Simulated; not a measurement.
# Ag(100) / 4 layers Al(100) / Ag(100): conductance against the length of the lead

Wanted: the least effort in the length of the lead that serves for the transmission of Ag(100) / 4 layers Al(100) / Ag(100).

Method: plane-wave DFT, PBE, PAW files; ballistic transport by layer matching (Landauer), zero bias.

Report form: the programs' logs are mostly left out.

**1. The structure**

The cell holds 10 atoms: 6 Ag and 4 Al. Cell: a = 2.889 Å, b = 2.889 Å, c = 20.204 Å, α = 90.0°, β = 90.0°, γ = 90.0°. It derives from Ag and Al. Regions: lead, 6 atoms (6 Ag); films, 4 atoms (4 Al). The structure is stacked along c, and the current runs across the ab planes.

**2. Rung 2**

This rung of a ladder sets the length of the lead to 6 layers, coarser than advised. Energies from -0.27 to 0.27 eV in steps of 0.036 eV cover the slope of the Fermi function at 300 K, so the program can form a conductance.

input.yaml reads:

```yaml
crystal:
  lattice:
    - [2.8893797293, 0.0, 0.0]
    - [0.0, 2.8893797293, 0.0]
    - [0.0, 0.0, 20.2037593592]
  atoms:
    - { symbol: Ag, position: [0.0, 0.0, 0.0505623722] }
    - { symbol: Ag, position: [0.5, 0.5, 0.1516871165] }
    - { symbol: Ag, position: [0.0, 0.0, 0.2528118609] }
    - { symbol: Al, position: [0.5, 0.5, 0.3525306748] }
    - { symbol: Al, position: [0.0, 0.0, 0.4508435583] }
    - { symbol: Al, position: [0.5, 0.5, 0.5491564417] }
    - { symbol: Al, position: [0.0, 0.0, 0.6474693252] }
    - { symbol: Ag, position: [0.5, 0.5, 0.7471881391] }
    - { symbol: Ag, position: [0.0, 0.0, 0.8483128835] }
    - { symbol: Ag, position: [0.5, 0.5, 0.9494376278] }
kpoints:
  mp_grid: { grid: [11, 11, 2] }
hamiltonian:
  xc: pbe
scf:
  occupations: { method: fermi_dirac, width: 0.1 }
output:
  transmission:
    leads: [[0, 1]]
    kmesh: [16, 16]
    e_range: [-0.27, 0.27]
    de: 0.036
```

Launch:

```
dft run input.yaml --threads 4 --pin off --max-ram 8192MiB --backend cpu --events-out ev --progress --plain --runs-dir out
```

It took 26 s on 4 threads of Arm Neoverse V1, shared host; peak memory 0.74 GiB.

The run finished; it serves as a test, and its numbers are not taken as the result.

**3. Rung 3**

This rung of a ladder sets the length of the lead to 8 layers.

System of this step: Ag(100) / 4 layers Al(100) / Ag(100). The cell holds 12 atoms: 8 Ag and 4 Al. Its edges and angles: a = 2.889 Å, b = 2.889 Å, c = 24.290 Å, α = 90.0°, β = 90.0°, γ = 90.0°. It derives from Ag and Al. Regions: lead, 8 atoms (8 Ag); films, 4 atoms (4 Al). The structure is stacked along c, and the current runs across the ab planes.

input.yaml reads:

```yaml
crystal:
  lattice:
    - [2.8893797293, 0.0, 0.0]
    - [0.0, 2.8893797293, 0.0]
    - [0.0, 0.0, 24.2899593592]
  atoms:
    - { symbol: Ag, position: [0.0, 0.0, 0.0420564722] }
    - { symbol: Ag, position: [0.5, 0.5, 0.1261694165] }
    - { symbol: Ag, position: [0.0, 0.0, 0.2102823609] }
    - { symbol: Ag, position: [0.5, 0.5, 0.2943953052] }
    - { symbol: Al, position: [0.0, 0.0, 0.3773388331] }
    - { symbol: Al, position: [0.5, 0.5, 0.4591129444] }
    - { symbol: Al, position: [0.0, 0.0, 0.5408870556] }
    - { symbol: Al, position: [0.5, 0.5, 0.6226611669] }
    - { symbol: Ag, position: [0.0, 0.0, 0.7056046948] }
    - { symbol: Ag, position: [0.5, 0.5, 0.7897176391] }
    - { symbol: Ag, position: [0.0, 0.0, 0.8738305835] }
    - { symbol: Ag, position: [0.5, 0.5, 0.9579435278] }
kpoints:
  mp_grid: { grid: [11, 11, 1] }
hamiltonian:
  xc: pbe
scf:
  occupations: { method: fermi_dirac, width: 0.1 }
output:
  transmission:
    leads: [[0, 1]]
    kmesh: [16, 16]
    e_range: [-0.27, 0.27]
    de: 0.036
```

Wall time 28 s (4 threads); peak memory 0.81 GiB.

This step gave:

```yaml
free_energy: -62874.5430 eV
energy_at_zero_smearing: -62874.4813 eV
fermi_energy: 14.40 eV
cell_area: 8.349 Å²
step_of_the_lead_s_potential: 10.5 meV
ballistic_conductance_of_the_lead: 8.59e14 S/m²
estimated_errors_of_the_lead_s_conductance: 0, 8.6, 0.1 % (band edges, k-mesh, distance from neutral)
lead_conductance_per_cell: 0.9260 G₀
conductance_of_the_junction: 4.93e14 S/m²
junction_conductance_per_cell: 0.5307 G₀
estimated_errors_of_the_junction_s_conductance: 0.3, 0, 13.1, 2.2, 3 % (energy step, band edges, k-mesh, leads' steps, distance from neutral)
area_resistance_that_the_stack_adds_contact_term_taken_off_spin_by_spin: 0.8667 fΩ m²
```

Per spin. Table of transmission, zone mean by energy, zero at the Fermi level:

| energy (eV) | transmission, zone mean |
| --- | --- |
| -0.270 | 0.543 |
| -0.234 | 0.542 |
| -0.198 | 0.543 |
| -0.162 | 0.554 |
| -0.126 | 0.552 |
| -0.090 | 0.551 |
| -0.054 | 0.537 |
| -0.018 | 0.526 |
| 0.018 | 0.532 |
| 0.054 | 0.531 |
| 0.090 | 0.512 |
| 0.126 | 0.500 |
| 0.162 | 0.509 |
| 0.198 | 0.510 |
| 0.234 | 0.527 |
| 0.270 | 0.538 |

The lead's potential steps by 10 meV from period to period, small in itself. The program estimates the junction's conductance to 13 % from the k-mesh, 3 % from the leads' distance from neutral and 2.2 % from their steps.

**4. Rung 4**

This rung of a ladder sets the length of the lead to 12 layers.

System of this step: Ag(100) / 4 layers Al(100) / Ag(100). The cell holds 16 atoms: 12 Ag and 4 Al. Its edges and angles: a = 2.889 Å, b = 2.889 Å, c = 32.462 Å, α = 90.0°, β = 90.0°, γ = 90.0°. It derives from Ag and Al. Regions: lead, 12 atoms (12 Ag); films, 4 atoms (4 Al). The structure is stacked along c, and the current runs across the ab planes.

input.yaml reads:

```yaml
crystal:
  lattice:
    - [2.8893797293, 0.0, 0.0]
    - [0.0, 2.8893797293, 0.0]
    - [0.0, 0.0, 32.4623593592]
  atoms:
    - { symbol: Ag, position: [0.0, 0.0, 0.031468754] }
    - { symbol: Ag, position: [0.5, 0.5, 0.0944062619] }
    - { symbol: Ag, position: [0.0, 0.0, 0.1573437699] }
    - { symbol: Ag, position: [0.5, 0.5, 0.2202812778] }
    - { symbol: Ag, position: [0.0, 0.0, 0.2832187857] }
    - { symbol: Ag, position: [0.5, 0.5, 0.3461562937] }
    - { symbol: Al, position: [0.0, 0.0, 0.4082187857] }
    - { symbol: Al, position: [0.5, 0.5, 0.4694062619] }
    - { symbol: Al, position: [0.0, 0.0, 0.5305937381] }
    - { symbol: Al, position: [0.5, 0.5, 0.5917812143] }
    - { symbol: Ag, position: [0.0, 0.0, 0.6538437063] }
    - { symbol: Ag, position: [0.5, 0.5, 0.7167812143] }
    - { symbol: Ag, position: [0.0, 0.0, 0.7797187222] }
    - { symbol: Ag, position: [0.5, 0.5, 0.8426562301] }
    - { symbol: Ag, position: [0.0, 0.0, 0.9055937381] }
    - { symbol: Ag, position: [0.5, 0.5, 0.968531246] }
kpoints:
  mp_grid: { grid: [11, 11, 1] }
hamiltonian:
  xc: pbe
scf:
  occupations: { method: fermi_dirac, width: 0.1 }
output:
  transmission:
    leads: [[0, 1]]
    kmesh: [16, 16]
    e_range: [-0.27, 0.27]
    de: 0.036
```

Elapsed: 37 s, on 4 threads; peak memory 1.2 GiB.

Numbers from this step:

```
free energy                                                                : -93236.7151 eV
energy at zero smearing                                                    : -93236.6262 eV
Fermi energy                                                               : 15.15 eV
step of the lead's potential                                               : 6 meV
estimated errors of the lead's conductance                                 : 0, 8.7, 0.1 % (band edges, k-mesh, distance from neutral)
lead conductance per cell                                                  : 0.9258 G₀
conductance of the junction                                                : 4.94e14 S/m²
junction conductance per cell                                              : 0.5322 G₀
estimated errors of the junction's conductance                             : 0.5, 0, 13, 1.3, 2.1 % (energy step, band edges, k-mesh, leads' steps, distance from neutral)
area resistance that the stack adds (contact term taken off, spin by spin) : 0.8607 fΩ m²
```

Per spin. The transmission, zone mean by energy, zero at the Fermi level:

| energy (eV) | transmission, zone mean |
| --- | --- |
| -0.270 | 0.525 |
| -0.234 | 0.542 |
| -0.198 | 0.543 |
| -0.162 | 0.545 |
| -0.126 | 0.550 |
| -0.090 | 0.550 |
| -0.054 | 0.547 |
| -0.018 | 0.527 |
| 0.018 | 0.530 |
| 0.054 | 0.533 |
| 0.090 | 0.522 |
| 0.126 | 0.500 |
| 0.162 | 0.507 |
| 0.198 | 0.510 |
| 0.234 | 0.514 |
| 0.270 | 0.530 |

The conductance of the junction is 4.9e14 S/m², 0.28 % over the 4.9e14 S/m² of the last finished run, within the error estimates, leads' steps apart, of 13 and 13 %.

**5. Rung 5**

This rung of a ladder sets the length of the lead to 16 layers.

System of this step: Ag(100) / 4 layers Al(100) / Ag(100). The cell holds 20 atoms: 16 Ag and 4 Al. Cell: a = 2.889 Å, b = 2.889 Å, c = 40.635 Å, α = 90.0°, β = 90.0°, γ = 90.0°. It derives from Ag and Al. Regions: lead, 16 atoms (16 Ag); films, 4 atoms (4 Al). The structure is stacked along c, and the current runs across the ab planes.

input.yaml reads:

```yaml
crystal:
  lattice:
    - [2.8893797293, 0.0, 0.0]
    - [0.0, 2.8893797293, 0.0]
    - [0.0, 0.0, 40.6347593592]
  atoms:
    - { symbol: Ag, position: [0.0, 0.0, 0.0251398068] }
    - { symbol: Ag, position: [0.5, 0.5, 0.0754194204] }
    - { symbol: Ag, position: [0.0, 0.0, 0.125699034] }
    - { symbol: Ag, position: [0.5, 0.5, 0.1759786477] }
    - { symbol: Ag, position: [0.0, 0.0, 0.2262582613] }
    - { symbol: Ag, position: [0.5, 0.5, 0.2765378749] }
    - { symbol: Ag, position: [0.0, 0.0, 0.3268174885] }
    - { symbol: Ag, position: [0.5, 0.5, 0.3770971021] }
    - { symbol: Al, position: [0.0, 0.0, 0.4266776817] }
    - { symbol: Al, position: [0.5, 0.5, 0.4755592272] }
    - { symbol: Al, position: [0.0, 0.0, 0.5244407728] }
    - { symbol: Al, position: [0.5, 0.5, 0.5733223183] }
    - { symbol: Ag, position: [0.0, 0.0, 0.6229028979] }
    - { symbol: Ag, position: [0.5, 0.5, 0.6731825115] }
    - { symbol: Ag, position: [0.0, 0.0, 0.7234621251] }
    - { symbol: Ag, position: [0.5, 0.5, 0.7737417387] }
    - { symbol: Ag, position: [0.0, 0.0, 0.8240213523] }
    - { symbol: Ag, position: [0.5, 0.5, 0.874300966] }
    - { symbol: Ag, position: [0.0, 0.0, 0.9245805796] }
    - { symbol: Ag, position: [0.5, 0.5, 0.9748601932] }
kpoints:
  mp_grid: { grid: [11, 11, 1] }
hamiltonian:
  xc: pbe
scf:
  occupations: { method: fermi_dirac, width: 0.1 }
output:
  transmission:
    leads: [[0, 1]]
    kmesh: [16, 16]
    e_range: [-0.27, 0.27]
    de: 0.036
```

It took 54 s on 4 threads; peak memory 1.8 GiB.

Numbers from this step:

| Property | Result |
| --- | --- |
| free energy | -123598.9146 eV |
| energy at zero smearing | -123598.8130 eV |
| Fermi energy | 15.62 eV |
| step of the lead's potential | 4.1 meV |
| estimated errors of the lead's conductance | 0, 8.6, 0.1 % (band edges, k-mesh, distance from neutral) |
| lead conductance per cell | 0.9259 G₀ |
| junction conductance per cell | 0.5321 G₀ |
| estimated errors of the junction's conductance | 0.4, 0, 13.1, 0.9, 2.7 % (energy step, band edges, k-mesh, leads' steps, distance from neutral) |
| area resistance that the stack adds (contact term taken off, spin by spin) | 0.8612 fΩ m² |

Per spin. Table of transmission, zone mean by energy, zero at the Fermi level:

| energy (eV) | transmission, zone mean |
| --- | --- |
| -0.270 | 0.520 |
| -0.234 | 0.543 |
| -0.198 | 0.543 |
| -0.162 | 0.552 |
| -0.126 | 0.552 |
| -0.090 | 0.552 |
| -0.054 | 0.545 |
| -0.018 | 0.526 |
| 0.018 | 0.532 |
| 0.054 | 0.533 |
| 0.090 | 0.519 |
| 0.126 | 0.500 |
| 0.162 | 0.509 |
| 0.198 | 0.510 |
| 0.234 | 0.508 |
| 0.270 | 0.532 |

The conductance of the junction is 4.9e14 S/m², 0.018 % under the 4.9e14 S/m² of the last finished run, within the error estimates, leads' steps apart, of 13 and 13 %.

**6. All levels side by side**

Times are for 4 threads of Arm Neoverse V1, shared host. Results by setting:

| no. | rung (layers) | conductance of the junction (S/m²) | area resistance that the stack adds (contact term taken off, spin by spin) (fΩ m²) | time | memory (GiB) |
| --- | --- | --- | --- | --- | --- |
| 1 | 8 | 4.93e14 | 0.8667 | 28 s | 0.81 |
| 2 | 12 | 4.94e14 | 0.8607 | 37 s | 1.2 |
| 3 | 16 | 4.94e14 | 0.8612 | 54 s | 1.8 |

The runs together. Transmission, zone mean against energy, zero at the Fermi level:

| energy (eV) | 8 | 12 | 16 |
| --- | --- | --- | --- |
| -0.270 | 0.543 | 0.525 | 0.520 |
| -0.234 | 0.542 | 0.542 | 0.543 |
| -0.198 | 0.543 | 0.543 | 0.543 |
| -0.162 | 0.554 | 0.545 | 0.552 |
| -0.126 | 0.552 | 0.550 | 0.552 |
| -0.090 | 0.551 | 0.550 | 0.552 |
| -0.054 | 0.537 | 0.547 | 0.545 |
| -0.018 | 0.526 | 0.527 | 0.526 |
| 0.018 | 0.532 | 0.530 | 0.532 |
| 0.054 | 0.531 | 0.533 | 0.533 |
| 0.090 | 0.512 | 0.522 | 0.519 |
| 0.126 | 0.500 | 0.500 | 0.500 |
| 0.162 | 0.509 | 0.507 | 0.509 |
| 0.198 | 0.510 | 0.510 | 0.510 |
| 0.234 | 0.527 | 0.514 | 0.508 |
| 0.270 | 0.538 | 0.530 | 0.532 |

**7. Outcome**

| Quantity | Value |
| --- | --- |
| conductance, length of the lead 8 | 0.4925×10¹⁵ S/m² |
| conductance, length of the lead 12 | 0.4939×10¹⁵ S/m² |
| conductance, length of the lead 16 | 0.4938×10¹⁵ S/m² |

**Reading.** Over the ladder the conductance spans 0.28 %. Distance from the last rung (16, 54 s): 6: 0.063 % in 26 s; 8: 0.26 % in 28 s; 12: 0.018 % in 37 s. From 6 on, every rung lies within 2 % of the last, at 47 % of its time. That rung is coarser than advised, so other results of it aren't to be trusted. The area resistance, a difference of two terms and so more sensitive, spans 0.861 to 0.867 fΩ m² over the rungs at advised settings. The last rung is a reference, not a proven limit, and errors from the settings that all rungs share don't show in this ladder. Among the rungs at advised settings, the program's error estimate for the conductance, leads' steps apart, is near 13 %. Al(100) is stretched by 0.94 % in plane to fit Ag(100), at its own atomic volume.

[Logs are printed without paths, hosts, clocks, repeated set-up lines and the standing remarks that a program may print on its own settings, such as how far it seeks lower states.]

[Hosts, paths, dates, database ids (printed as entryN), source tags and the programs' standing remarks are cut or masked in the printed files.]
